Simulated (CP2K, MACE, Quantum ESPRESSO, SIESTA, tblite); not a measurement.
# Counterpoise by hand: MoS2 on Au(111), 1 layers of h-BN between (81 atoms), CP2K double zeta, PBE+D3(BJ)

The cell holds 81 atoms (36 Au, 12 B, 12 N, 7 Mo and 14 S). Recipe: 1 layer(s) of MoS2 at its own lattice constant over 1 layer(s) of h-BN on a slab of Au(111) strained in the plane by up to 4.7 % to a common cell of 61 Å^2; gaps of 3.2, 3.35 Å as starting values, 15 Å of vacuum, lowest layers held; not relaxed, displaced by a Gaussian of 0.01 Å. Lattice constants are starting values near those of PBE.

Calculated with CP2K 2026.2: PBE+D3(BJ); DZVP-MOLOPT-SR, GTH-PBE potentials, 600 Ry; k-points Γ. All runs use one cell and frozen positions; the face is 61.30 Å².

```
                                              run  free energy (eV)
                                       whole cell        -53707.562
                                 lower part alone        -36792.435
                                 upper part alone        -16913.207
lower part, with the upper part's basis functions        -36792.466
upper part, with the lower part's basis functions        -16913.455
```

**Question.** Find the interaction energy per area with and without counterpoise, and the basis set superposition error of each part.

**Working.**

Uncorrected: -53707.562 − (-36792.435) − (-16913.207) = -1.920 eV, or -31.3 meV/Å².

The added functions change the lower part by -36792.466 − (-36792.435) = -0.031 eV and the upper part by -16913.455 − (-16913.207) = -0.248 eV, both downwards, as a larger basis should.

Counterpoise: -53707.562 − (-36792.466) − (-16913.455) = -1.641 eV, or -26.8 meV/Å².

A plane-wave run of the same three cells (Quantum ESPRESSO, PBE+D3(BJ); plane waves, SSSP efficiency, 60/480 Ry; k-points Γ), whose basis doesn't follow the atoms, gives -1.673 eV, or -27.3 meV/Å². The uncorrected value lies 4.0 meV/Å² from it and the corrected one 0.5, on the other side.

Limits: the two programs also differ in potentials, and the geometry isn't a DFT minimum.

Wall times in the study that this comes from, which may hold more runs than are used here (PBE+D3(BJ), k-mesh 1×1×1), on shared hosts:

| program | run | formula | atoms | basis | hardware | runs | wall time |
| --- | --- | --- | --- | --- | --- | --- | --- |
| Quantum ESPRESSO's pw.x | SCF | B12Mo7Au36S14N12 | 81 | – | 4 MPI ranks of Arm Neoverse V1 | 1 | 26 min |
| Quantum ESPRESSO's pw.x | SCF | BAu3N | 60 | – | 4 MPI ranks of Arm Neoverse V1 | 1 | 20 min |
| Quantum ESPRESSO's pw.x | SCF | MoS2 | 21 | – | 4 MPI ranks of Arm Neoverse V1 | 1 | 3.5 min |

[Logs are printed without paths, hosts, clocks, repeated set-up lines and the standing remarks that a program may print on its own settings, such as how far it seeks lower states.]

[Hosts, paths, dates, database ids (printed as entryN), source tags and the programs' standing remarks are cut or masked in the printed files.]

[This study's Quantum ESPRESSO runs used version 7.5.]
